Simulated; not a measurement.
# Cl-CC-Cl chair bilayer, AA: dipole of the cell against applied field, fitted and tested on a withheld row

System: Cl-CC-Cl chair bilayer, AA, 4 Cl and 4 C in the cell. Cell as run: a = 2.849, b = 2.849, c = 28.690 Å, angles 90.0, 90.0, 120.0°, 8 atoms. From the study “Cl-CC-Cl chair bilayer (AA) in a perpendicular field”.

Method: plane-wave DFT, RPBE-D3(BJ), built-in PAW; response to a field along the normal, atoms held. Semilocal functionals give gaps that are too small, and excitons are not included. RPBE with D3(BJ) overbinds, and the relaxed cell is some per cent too small.

Results; the value marked ? is withheld:

```csv
applied field (V/Å),dipole of the cell (e·Å)
-0.3,-0.1270
-0.1,-0.0423
0,0.0000
0.1,?
0.5,0.2118
```

Q: What dipole of the cell should the row at applied field = 0.1 V/Å hold? Fit a suitable law to the other rows.

**Law.** In a weak field the induced dipole is proportional to the field, so the points should lie on a straight line whose intercept is the permanent dipole. In symbols, p = c0 + c1 F, with dipole of the cell in e·Å.

**Fit.** Least squares on 4 rows: the means are 0.025 for F and 0.010625 for the value; the sums about the means are Sxx = 0.3475 and Sxy = 0.147167. So c1 = Sxy/Sxx = 0.423504 and c0 = 0.010625 − c1 × 0.025 = 3.7410e-5.

```
applied field (V/Å)  computed       fit  computed − fit
               -0.3   -0.1270  -0.12701         0.00001
               -0.1   -0.0423  -0.04231         0.00001
                  0    0.0000   0.00004        -0.00004
                0.5    0.2118   0.21179         0.00001
```

The slope, 0.424 e Å²/V, is the response of the cell; times 14.40 eV Å it is a polarisability volume α of 6.1 Å³. Over the cell's area of 7.027 Å², 4πα/A = 10.9 Å, which in a slab model is d (1 − 1/ε).

**Prediction.** At applied field = 0.1 V/Å the law predicts 0.04239 e·Å. The computed value is 0.0423 e·Å, 0.00009 below the prediction. The row lies between fitted rows, so this is an interpolation. The miss is 4.1 times the rms residual of the fit, 0.00002.

Measured cost of this study's runs, whether or not they are used above (RPBE-D3(BJ), CCl, 8 atoms, k-mesh 24×24×1, cutoff 420 eV), all on 4 threads of Arm Neoverse V1, shared host:

| run | runs | wall time |
| --- | --- | --- |
| SCF, bands and DOS | 2 | 34 to 35 s each |
| SCF and bands | 3 | 18 to 20 s each |

[Logs are printed without paths, hosts, clocks, repeated set-up lines and the standing remarks that a program may print on its own settings, such as how far it seeks lower states.]

[Hosts, paths, dates, database ids (printed as entryN), source tags and the programs' standing remarks are cut or masked in the printed files.]

[Maps of the electrostatic potential energy from the program leave out the sawtooth potential of an applied field or a dipole correction, so their vacuum need not be flat; planar profiles and work functions include it.]
